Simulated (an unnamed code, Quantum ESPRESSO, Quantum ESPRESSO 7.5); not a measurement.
# V(100), 5 layers, one monolayer of Sn on bridge sites: vacuum level and surface dipole

How much energy does it take to lift an electron out of V(100), 5 layers, one monolayer of Sn on bridge sites, and how far do the settings matter?

Main program and level: Quantum ESPRESSO 7.5; plane-wave DFT, PBE, GBRV ultrasoft pseudopotentials (geometry and cross-check by the unnamed code with PAW datasets; geometry under PBE).

## (1) The starting structure

The cell holds 6 atoms: 5 V and 1 Sn. Cell: a = 3.020 Å, b = 3.020 Å, c = 25.040 Å, α = 90.0°, β = 90.0°, γ = 90.0°. It derives from V. Vacuum lies along c.

This run has no spin polarisation, although V can carry a moment. A spin-polarised state was not tried and may lie lower.

## (2) Relaxation with the unnamed code

The geometry comes first, from a plane-wave PAW code, so that the later runs on this slab share one structure.

input.yaml reads:

```yaml
crystal:
  lattice:
    - [3.02, 0.0, 0.0]
    - [0.0, 3.02, 0.0]
    - [0.0, 0.0, 25.04]
  atoms:
    - { symbol: V, position: [0.0, 0.0, 0.3314696486] }
    - { symbol: V, position: [0.5, 0.5, 0.3917731629] }
    - { symbol: V, position: [0.0, 0.0, 0.4520766773] }
    - { symbol: V, position: [0.5, 0.5, 0.5123801917] }
    - { symbol: V, position: [0.0, 0.0, 0.5726837061] }
    - { symbol: Sn, position: [0.5, 0.0, 0.6724944046] }
kpoints:
  mp_grid: { grid: [8, 8, 1] }
hamiltonian:
  xc: pbe
scf:
  occupations: { method: fermi_dirac, width: 0.1 }
  convergence: { dr2_threshold: 1.0e-08 }
efield:
  axis: 3
  dipole_correction: true
  ramp_position: 0.97
  ramp_width: 0.04
relax:
  f_tol: 0.01
  constraints: [{ sites: [0, 1, 2] }]
output:
  write_potential: true
  write_density: true
  volumetric_format: npy
```

On the command line:

```console
> dft run input.yaml --threads 4 --pin off --max-ram 8192MiB --backend cpu --events-out ev --progress --plain --runs-dir out
```

Numbers of over 12 decimals in the logs are rounded to 6 here.

Output:

```text
Engine: dft, aarch64-unknown-linux-gnu
Pseudopotentials: kind: paw
Pseudopotential: V, paw, valence charge 13, recommended cutoff 420 eV (normal), V.paw
Pseudopotential: Sn, paw, valence charge 14, recommended cutoff 420 eV (normal), Sn.paw
Functional definition: PBE
  parameter kappa = 0.804
  parameter beta = 0.066725
  exchange = pbe_x(kappa = kappa, mu = beta*pi^2/3)
  correlation = pbe_c(beta = beta)
Crystal: 6 atoms, lattice volume = 228.375 Å³
Basis set: ecut = 420 eV, 4403 PW (Γ), exchange–correlation on 48×48×360 points (8 copies of the dense FFT grid, shifted against one another)
Bands: 48, of which v1, the nominal top of the filled ones, is band 40 counted from 1 (39 counted from 0)
Symmetry: 4 space group operations
Space group: Pmm2 (ITA 25), of the structure as read, at distance tolerance 6.1e-5 Å
k-points: 25 of 64
Non-local potential: V, projectors of the file, l = 0: 3, l = 1: 2, l = 2: 3, l = 3: 1
Non-local potential: Sn, projectors of the file, l = 0: 2, l = 1: 2, l = 2: 2, l = 3: 2
PAW form: soft (Blöchl's): semilocal exchange-correlation on the pseudo side does not see the compensation charge
PAW one-centre angular grid: V, 590 points (default); XC on 64 Gauss nodes
PAW one-centre angular grid: Sn, 590 points (default); XC on 64 Gauss nodes
Initial density: superposition of atomic densities (neutral atoms: chi_scale 0, normalization atom), corrected by the library's trained network
Initial wavefunctions: pseudopotential atomic-orbital guess
Functional: x = pbe(κ = 0.804, μ = 0.219515), c = pbe(β = 0.066725)
SCF iter   1: F=—  HF=-20583.918149 eV  |F-HF|=—  |Δ(HF+E_count)|=         —  Δρ=8.63e-3  dr2=8.82e-1  ethr=1.77e-3  p=-0.047 e·Å  D=-3.72e-2 V/Å  ΔV_dip=0.93 eV  dr2_dipole=1.87e-1  V_vac-E_F(+/−)=4.83/3.90 eV  ⟨swp⟩=7.6  Hψ=4857  notcnv=0
efield: sawtooth ramp at fractional position 0.9700 (set: `efield.ramp_position`, or a place that a band, a saddle search or an elastic batch's reference lends), width 0.0400; the density the first Hamiltonian is built on has a dipole p = -0.047 e·Å; the dipole correction subtracts the counter field D = -3.72e-2 V/Å, which shifts the + side's vacuum level by +0.93 eV against the − side's; the planar-averaged density in the ramp window peaks in size at 2.9e-5 e/Å³
preconditioner: auto → LDOS  [metal: Δε(μ)=0.009 eV  Ē_g=7.893 eV  σ=0.100 eV  W_gap=0.02  n_scr=46 (ndim 8)  ℏωp=15.3 eV  f_vac=0.515  D(μ)=9.86/eV (n_scr^D=82)  β→1.0]
SCF iter   2: F=—  HF=-20583.890812 eV  |F-HF|=—  |Δ(HF+E_count)|=   2.73e-2  Δρ=4.80e-3  dr2=9.09e-2  ethr=1.12e-3  p=-0.039 e·Å  D=-3.06e-2 V/Å  ΔV_dip=0.77 eV  dr2_dipole=9.37e-3  V_vac-E_F(+/−)=4.53/3.77 eV  ⟨swp⟩=2.0  Hψ=1534  notcnv=0
SCF iter   3: F=—  HF=-20583.883757 eV  |F-HF|=—  |Δ(HF+E_count)|=   7.06e-3  Δρ=2.04e-3  dr2=1.44e-2  ethr=1.15e-4  p=-0.037 e·Å  D=-2.93e-2 V/Å  ΔV_dip=0.73 eV  dr2_dipole=1.16e-3  V_vac-E_F(+/−)=4.53/3.80 eV  ⟨swp⟩=2.2  Hψ=1881  notcnv=0
SCF iter   4: F=—  HF=-20583.882541 eV  |F-HF|=—  |Δ(HF+E_count)|=   1.22e-3  Δρ=3.76e-4  dr2=1.02e-3  ethr=1.83e-5  p=-0.035 e·Å  D=-2.77e-2 V/Å  ΔV_dip=0.69 eV  dr2_dipole=6.39e-5  V_vac-E_F(+/−)=4.51/3.81 eV  ⟨swp⟩=2.2  Hψ=1499  notcnv=0
SCF iter   5: F=—  HF=-20583.882591 eV  |F-HF|=—  |Δ(HF+E_count)|=   5.00e-5  Δρ=9.74e-5  dr2=6.66e-5  ethr=1.29e-6  p=-0.034 e·Å  D=-2.70e-2 V/Å  ΔV_dip=0.68 eV  dr2_dipole=1.61e-5  V_vac-E_F(+/−)=4.50/3.82 eV  ⟨swp⟩=2.0  Hψ=1538  notcnv=0
SCF iter   6: F=—  HF=-20583.882630 eV  |F-HF|=—  |Δ(HF+E_count)|=   3.90e-5  Δρ=5.24e-5  dr2=9.61e-6  ethr=8.43e-8  p=-0.033 e·Å  D=-2.64e-2 V/Å  ΔV_dip=0.66 eV  dr2_dipole=7.38e-7  V_vac-E_F(+/−)=4.49/3.83 eV  ⟨swp⟩=2.4  Hψ=1778  notcnv=0
SCF iter   7: F=—  HF=-20583.882653 eV  |F-HF|=—  |Δ(HF+E_count)|=   2.23e-5  Δρ=2.13e-5  dr2=2.76e-6  ethr=1.22e-8  p=-0.033 e·Å  D=-2.62e-2 V/Å  ΔV_dip=0.66 eV  dr2_dipole=4.14e-7  V_vac-E_F(+/−)=4.49/3.84 eV  ⟨swp⟩=2.4  Hψ=1963  notcnv=0
SCF iter   8: F=—  HF=-20583.882653 eV  |F-HF|=—  |Δ(HF+E_count)|=   3.89e-8  Δρ=1.31e-5  dr2=6.28e-7  ethr=3.49e-9  p=-0.033 e·Å  D=-2.61e-2 V/Å  ΔV_dip=0.65 eV  dr2_dipole=2.74e-8  V_vac-E_F(+/−)=4.49/3.84 eV  ⟨swp⟩=2.0  Hψ=1585  notcnv=0
SCF iter   9: F=—  HF=-20583.882653 eV  |F-HF|=—  |Δ(HF+E_count)|=   3.94e-8  Δρ=4.07e-6  dr2=6.69e-8  ethr=7.95e-10  p=-0.033 e·Å  D=-2.60e-2 V/Å  ΔV_dip=0.65 eV  dr2_dipole=6.21e-9  V_vac-E_F(+/−)=4.49/3.84 eV  ⟨swp⟩=2.2  Hψ=1590  notcnv=0
SCF iter  10: F=—  HF=-20583.882653 eV  |F-HF|=—  |Δ(HF+E_count)|=   2.50e-8  Δρ=1.25e-6  dr2=1.13e-8  ethr=1.27e-11  p=-0.033 e·Å  D=-2.60e-2 V/Å  ΔV_dip=0.65 eV  dr2_dipole=4.12e-9  V_vac-E_F(+/−)=4.49/3.84 eV  ⟨swp⟩=10.6  Hψ=8278  notcnv=0
SCF iter  11: F=-20583.882653 eV  HF=-20583.882653 eV  |F-HF|=6.15e-10  |Δ(HF+E_count)|=   8.96e-9  Δρ=4.54e-7  dr2=7.34e-10  ethr=1.27e-11  p=-0.033 e·Å  D=-2.60e-2 V/Å  ΔV_dip=0.65 eV  dr2_dipole=4.64e-11  V_vac-E_F(+/−)=4.49/3.84 eV  ⟨swp⟩=9.6  Hψ=7097  notcnv=0
SCF 1 converged in 11 iterations: F = -20583.882653 eV  dr2 = 7.34e-10
  greatest PAW one-centre occupation: 1.000 electrons in one spin orbital (limit 2), on the V atom at site 3 (counted from 0), in its partial waves of l = 0
relax step   1: F+E_penalty+E_count = -20583.88265276 eV  Δ(F+E_penalty+E_count) = +0.000e0 eV  max|allowed force component| = 7.591e-1 eV/Å  Δτ_max = 0.0000 Å  (11 SCF iters, accepted)
Initial density: handed on by an earlier stage of this run
Initial wavefunctions: those handed on with the density
SCF iter   1: F=—  HF=-20584.045928 eV  |F-HF|=—  |Δ(HF+E_count)|=         —  Δρ=1.67e-2  dr2=2.61e0  ethr=3.10e-3  p=-0.033 e·Å  D=-2.60e-2 V/Å  ΔV_dip=0.65 eV  dr2_dipole=3.46e-3  V_vac-E_F(+/−)=4.55/3.90 eV  ⟨swp⟩=4.1  Hψ=2901  notcnv=0
efield: sawtooth ramp at fractional position 0.9700 (set: `efield.ramp_position`, or a place that a band, a saddle search or an elastic batch's reference lends), width 0.0400; the density the first Hamiltonian is built on has a dipole p = -0.033 e·Å; the dipole correction subtracts the counter field D = -2.60e-2 V/Å, which shifts the + side's vacuum level by +0.65 eV against the − side's; the planar-averaged density in the ramp window peaks in size at 4.7e-6 e/Å³
preconditioner: auto → LDOS  [metal: Δε(μ)=0.007 eV  Ē_g=7.931 eV  σ=0.100 eV  W_gap=0.02  n_scr=46 (ndim 8)  ℏωp=15.3 eV  f_vac=0.517  D(μ)=8.71/eV (n_scr^D=72)  β→1.0]
SCF iter   2: F=—  HF=-20583.952956 eV  |F-HF|=—  |Δ(HF+E_count)|=   9.30e-2  Δρ=5.98e-3  dr2=1.17e-1  ethr=3.10e-3  p=-0.034 e·Å  D=-2.72e-2 V/Å  ΔV_dip=0.68 eV  dr2_dipole=7.53e-4  V_vac-E_F(+/−)=4.53/3.85 eV  ⟨swp⟩=1.8  Hψ=1456  notcnv=0
[...]
SCF iter   4: F=—  HF=-20583.956054 eV  |F-HF|=—  |Δ(HF+E_count)|=   7.61e-4  Δρ=4.08e-4  dr2=1.01e-3  ethr=2.07e-5  p=-0.031 e·Å  D=-2.43e-2 V/Å  ΔV_dip=0.61 eV  dr2_dipole=3.57e-5  V_vac-E_F(+/−)=4.45/3.84 eV  ⟨swp⟩=2.0  Hψ=1449  notcnv=0
SCF iter   5: F=—  HF=-20583.955998 eV  |F-HF|=—  |Δ(HF+E_count)|=   5.60e-5  Δρ=7.24e-5  dr2=2.90e-5  ethr=1.28e-6  p=-0.031 e·Å  D=-2.43e-2 V/Å  ΔV_dip=0.61 eV  dr2_dipole=3.81e-6  V_vac-E_F(+/−)=4.45/3.84 eV  ⟨swp⟩=2.0  Hψ=1597  notcnv=0
SCF iter   6: F=—  HF=-20583.956018 eV  |F-HF|=—  |Δ(HF+E_count)|=   2.02e-5  Δρ=3.74e-5  dr2=7.58e-6  ethr=3.67e-8  p=-0.031 e·Å  D=-2.43e-2 V/Å  ΔV_dip=0.61 eV  dr2_dipole=9.93e-7  V_vac-E_F(+/−)=4.45/3.84 eV  ⟨swp⟩=2.1  Hψ=1767  notcnv=0
SCF iter   7: F=—  HF=-20583.956053 eV  |F-HF|=—  |Δ(HF+E_count)|=   3.49e-5  Δρ=1.67e-5  dr2=1.50e-6  ethr=9.59e-9  p=-0.031 e·Å  D=-2.43e-2 V/Å  ΔV_dip=0.61 eV  dr2_dipole=1.65e-7  V_vac-E_F(+/−)=4.45/3.84 eV  ⟨swp⟩=2.0  Hψ=1472  notcnv=0
SCF iter   8: F=—  HF=-20583.956053 eV  |F-HF|=—  |Δ(HF+E_count)|=   4.94e-7  Δρ=3.19e-6  dr2=8.46e-8  ethr=1.89e-9  p=-0.031 e·Å  D=-2.43e-2 V/Å  ΔV_dip=0.61 eV  dr2_dipole=4.65e-9  V_vac-E_F(+/−)=4.45/3.84 eV  ⟨swp⟩=2.0  Hψ=1428  notcnv=0
SCF iter   9: F=-20583.956053 eV  HF=-20583.956053 eV  |F-HF|=1.56e-8  |Δ(HF+E_count)|=   2.25e-8  Δρ=1.06e-6  dr2=3.62e-9  ethr=1.27e-11  p=-0.031 e·Å  D=-2.43e-2 V/Å  ΔV_dip=0.61 eV  dr2_dipole=1.03e-10  V_vac-E_F(+/−)=4.45/3.84 eV  ⟨swp⟩=10.8  Hψ=8436  notcnv=0
SCF 3 converged in 9 iterations: F = -20583.956053 eV  dr2 = 3.62e-9
relax step   3: F+E_penalty+E_count = -20583.95605330 eV  Δ(F+E_penalty+E_count) = -1.044e-2 eV  max|allowed force component| = 3.270e-2 eV/Å  Δτ_max = 0.0393 Å  (9 SCF iters, accepted)
SCF iter   1: F=—  HF=-20583.956236 eV  |F-HF|=—  |Δ(HF+E_count)|=         —  Δρ=6.47e-4  dr2=4.21e-3  ethr=1.63e-4  p=-0.031 e·Å  D=-2.43e-2 V/Å  ΔV_dip=0.61 eV  dr2_dipole=2.51e-4  V_vac-E_F(+/−)=4.45/3.84 eV  ⟨swp⟩=1.4  Hψ=1620  notcnv=0
efield: sawtooth ramp at fractional position 0.9700 (set: `efield.ramp_position`, or a place that a band, a saddle search or an elastic batch's reference lends), width 0.0400; the density the first Hamiltonian is built on has a dipole p = -0.031 e·Å; the dipole correction subtracts the counter field D = -2.43e-2 V/Å, which shifts the + side's vacuum level by +0.61 eV against the − side's; the planar-averaged density in the ramp window peaks in size at 4.6e-6 e/Å³
preconditioner: auto → LDOS  [metal: Δε(μ)=0.004 eV  Ē_g=7.985 eV  σ=0.100 eV  W_gap=0.01  n_scr=46 (ndim 8)  ℏωp=15.3 eV  f_vac=0.519  D(μ)=8.75/eV (n_scr^D=72)  β→1.0]
SCF iter   2: F=—  HF=-20583.956094 eV  |F-HF|=—  |Δ(HF+E_count)|=   1.42e-4  Δρ=2.84e-4  dr2=2.91e-4  ethr=5.33e-6  p=-0.031 e·Å  D=-2.43e-2 V/Å  ΔV_dip=0.61 eV  dr2_dipole=4.85e-7  V_vac-E_F(+/−)=4.45/3.84 eV  ⟨swp⟩=1.4  Hψ=1437  notcnv=0
SCF iter   3: F=—  HF=-20583.956100 eV  |F-HF|=—  |Δ(HF+E_count)|=   6.68e-6  Δρ=1.63e-4  dr2=1.07e-4  ethr=3.68e-7  p=-0.031 e·Å  D=-2.44e-2 V/Å  ΔV_dip=0.61 eV  dr2_dipole=6.64e-7  V_vac-E_F(+/−)=4.45/3.84 eV  ⟨swp⟩=2.1  Hψ=1585  notcnv=0
SCF iter   4: F=—  HF=-20583.956096 eV  |F-HF|=—  |Δ(HF+E_count)|=   4.58e-6  Δρ=4.04e-5  dr2=9.74e-6  ethr=1.35e-7  p=-0.031 e·Å  D=-2.44e-2 V/Å  ΔV_dip=0.61 eV  dr2_dipole=4.82e-8  V_vac-E_F(+/−)=4.45/3.84 eV  ⟨swp⟩=2.0  Hψ=1396  notcnv=0
SCF iter   5: F=—  HF=-20583.956142 eV  |F-HF|=—  |Δ(HF+E_count)|=   4.59e-5  Δρ=1.33e-5  dr2=9.94e-7  ethr=1.23e-8  p=-0.031 e·Å  D=-2.44e-2 V/Å  ΔV_dip=0.61 eV  dr2_dipole=2.35e-8  V_vac-E_F(+/−)=4.45/3.84 eV  ⟨swp⟩=2.0  Hψ=1651  notcnv=0
SCF iter   6: F=—  HF=-20583.956142 eV  |F-HF|=—  |Δ(HF+E_count)|=   5.20e-8  Δρ=3.26e-6  dr2=6.61e-8  ethr=1.26e-9  p=-0.031 e·Å  D=-2.44e-2 V/Å  ΔV_dip=0.61 eV  dr2_dipole=7.36e-9  V_vac-E_F(+/−)=4.45/3.84 eV  ⟨swp⟩=2.0  Hψ=1616  notcnv=0
SCF iter   7: F=-20583.956142 eV  HF=-20583.956142 eV  |F-HF|=3.09e-9  |Δ(HF+E_count)|=   1.77e-8  Δρ=1.21e-6  dr2=7.43e-9  ethr=1.27e-11  p=-0.031 e·Å  D=-2.44e-2 V/Å  ΔV_dip=0.61 eV  dr2_dipole=1.92e-9  V_vac-E_F(+/−)=4.45/3.84 eV  ⟨swp⟩=10.9  Hψ=8435  notcnv=0
SCF 4 converged in 7 iterations: F = -20583.956142 eV  dr2 = 7.43e-9
relax step   4: F+E_penalty+E_count = -20583.95614176 eV  Δ(F+E_penalty+E_count) = -8.846e-5 eV  max|allowed force component| = 2.626e-3 eV/Å  Δτ_max = 0.0058 Å  (7 SCF iters, accepted)
NSCF: frozen V_eff on 25 k-points
the band table was solved once a step of the walk had ended and its energy, with any forces and stress, was formed, with the checks that follow a solve (5241 applications of the Hamiltonian). They found nothing against the state; the energy, forces and stress were not computed again (output.eigenvalues in the input reference)
WARN: The output density's exchange-correlation potential varies sharply where the density is thin. Do not read a vacuum level from v_tot or v_xc, or from such a field of the output density. On a cell that repeats whose density bears no net charge and no dipole along the vacuum's axis use v_es (v_loc + v_h of the components); under efield.dipole_correction with no amplitude use v_es + v_field, which holds any externa [...]
SCF converged after 7 iterations
Free energy (F): -20583.956142 eV
Harris-Foulkes:  -20583.956142 eV  (|F-HF|=3.09e-9)
Internal energy: -20583.667572 eV  (E = F + TS)
E sigma→0 (E₀):  -20583.811857 eV
Entropy (-TS):   -0.288570 eV (-48.095 meV/atom)
Fermi energy:    3.871921 eV
Dipole field:    D = -0.024424 V/Å  (p = -0.030824 e·Å, saw-weighted, corrected)
Work function:   Φ+ = 4.4535 eV   Φ− = 3.8419 eV
Levels:          The Fermi level and band energies are counted from a zero that moves with the ramp; work functions are not
--- Per-component energies (eV) ---
  E_band       = -1731.580674
  E_kinetic    = 1860.345723
  E_local      = -102322.775324  (includes V_loc(G=0)·N_el)
  E_nonlocal   = -257.019510
  E_hartree    = 50624.883463
  E_xc         = -1030.316041
  E_vxc        = -916.800088  (∫ρ·V_xc dr)
  E_paw        = -9700.620422  (= ΣΔE_a)
  E_vpaw       = -1345.050114  (= ΣTr[D̂ρ^β])
  E_aug_tail   = 0.001337  (compensation charges beyond the density's cutoff)
  E_efield     = 0.000376  (sawtooth field / dipole correction)
  E_vefield    = -0.058197  (∫n·V_field dr)
  E_ewald      = 40241.832826
  E_smearing   = -0.288570  (= −TS)
  E_closure    = -0.000000  (closes the sum)
  Σ components = -20583.956142   (vs F -20583.956142, Δ=0.00e0)
--- Forces (eV/Å), atoms counted from 1 ---
  atom   1  V      0.00000000     0.00000000     1.22952210
  atom   2  V      0.00000000     0.00000000    -0.99768155
  atom   3  V      0.00000000     0.00000000    -0.22882309
  atom   4  V      0.00000000     0.00000000    -0.00128844
  atom   5  V      0.00000000     0.00000000    -0.00262566
  atom   6  Sn     0.00000000     0.00000000     0.00091300
  max |Σ_I F_I| component: 1.64e-5 eV/Å
--- Band table (eV; the first three rows and the last of 25) ---
  k-point 0: bands = [... 36 lower, 4.1047, 4.1048, 4.1715, 4.2725, 4.2843, 4.5329, 4.5530, 4.6388, ... 4 higher]
  k-point 1: bands = [... 36 lower, 3.7700, 3.8788, 4.0113, 4.2304, 4.3166, 4.3676, 4.4632, 5.0351, ... 4 higher]
  k-point 2: bands = [... 36 lower, 3.4004, 3.6457, 3.8487, 3.8843, 4.0884, 4.2200, 4.8993, 4.9394, ... 4 higher]
  k-point 24: bands = [... 36 lower, 2.8693, 2.9828, 3.4121, 3.6699, 3.7723, 5.3555, 5.3704, 5.4199, ... 4 higher]
--- Relaxed structure (4 steps of the walk, 4 accepted, 0 SCFs on fresh bases) ---
  F+E_penalty+E_count = -20583.95614176 eV   max|allowed force component| = 2.626e-3 eV/Å
  atoms:
    - { symbol: V, position: [0.0, 0.0, 0.331470] }
    - { symbol: V, position: [0.500000, 0.500000, 0.391773] }
    - { symbol: V, position: [0.0, 0.0, 0.452077] }
    - { symbol: V, position: [0.500000, 0.500000, 0.512139] }
    - { symbol: V, position: [0.0, 0.0, 0.565113] }
    - { symbol: Sn, position: [0.500000, 0.0, 0.666441] }
```

Run time: 25 s. Hardware: 4 threads of Arm Neoverse V2, shared host; peak memory 0.66 GiB.

Relaxation path:

| step | energy less that of the first step (eV) | largest force component (eV/Å) |
| --- | --- | --- |
| 1 | 0.0000 | 0.7591 |
| 2 | -0.0630 | 0.3624 |
| 3 | -0.0734 | 0.0327 |
| 4 | -0.0735 | 0.0026 |

Forces are held to the 4 operations that the run works with; a distortion that breaks them can't arise in this run.

The atoms that moved most (Å):

| atom | dx | dy | dz | length |
| --- | --- | --- | --- | --- |
| V5 | 0.000 | 0.000 | -0.190 | 0.190 |
| Sn6 | 0.000 | 0.000 | -0.152 | 0.152 |
| V4 | 0.000 | 0.000 | -0.006 | 0.006 |

The relaxed structure:

```xyz
6
Lattice="3.0200 0.0000 0.0000 0.0000 3.0200 0.0000 0.0000 0.0000 25.0400" Properties=species:S:1:pos:R:3
V     0.0000    0.0000    8.3000
V     1.5100    1.5100    9.8100
V     0.0000    0.0000   11.3200
V     1.5100    1.5100   12.8240
V     0.0000    0.0000   14.1504
Sn    1.5100    0.0000   16.6877
```

The relaxation lowers the energy by 12 meV an atom. Held were the atoms numbered 1, 2 and 3; the forces quoted are those on the free ones.

Read from the output:

| Quantity | Value |
| --- | --- |
| free energy | -20583.9561 eV |
| energy at zero smearing | -20583.8119 eV |
| smearing term TS | 0.2886 eV |
| Fermi energy | 3.872 eV |
| symmetry operations | 4 |
| work function of the upper face | 4.453 eV |
| work function of the lower face | 3.842 eV |
| dipole along the normal | -0.03082 e·Å |

(Continued in part 2 of 6.)

[Logs are printed without paths, hosts, clocks, repeated set-up lines and the standing remarks that a program may print on its own settings, such as how far it seeks lower states.]

[Hosts, paths, dates, database ids (printed as entryN), source tags and the programs' standing remarks are cut or masked in the printed files.]

[Maps of the electrostatic potential energy from the unnamed code leave out the sawtooth potential of an applied field or a dipole correction, so their vacuum need not be flat; planar profiles and work functions include it.]
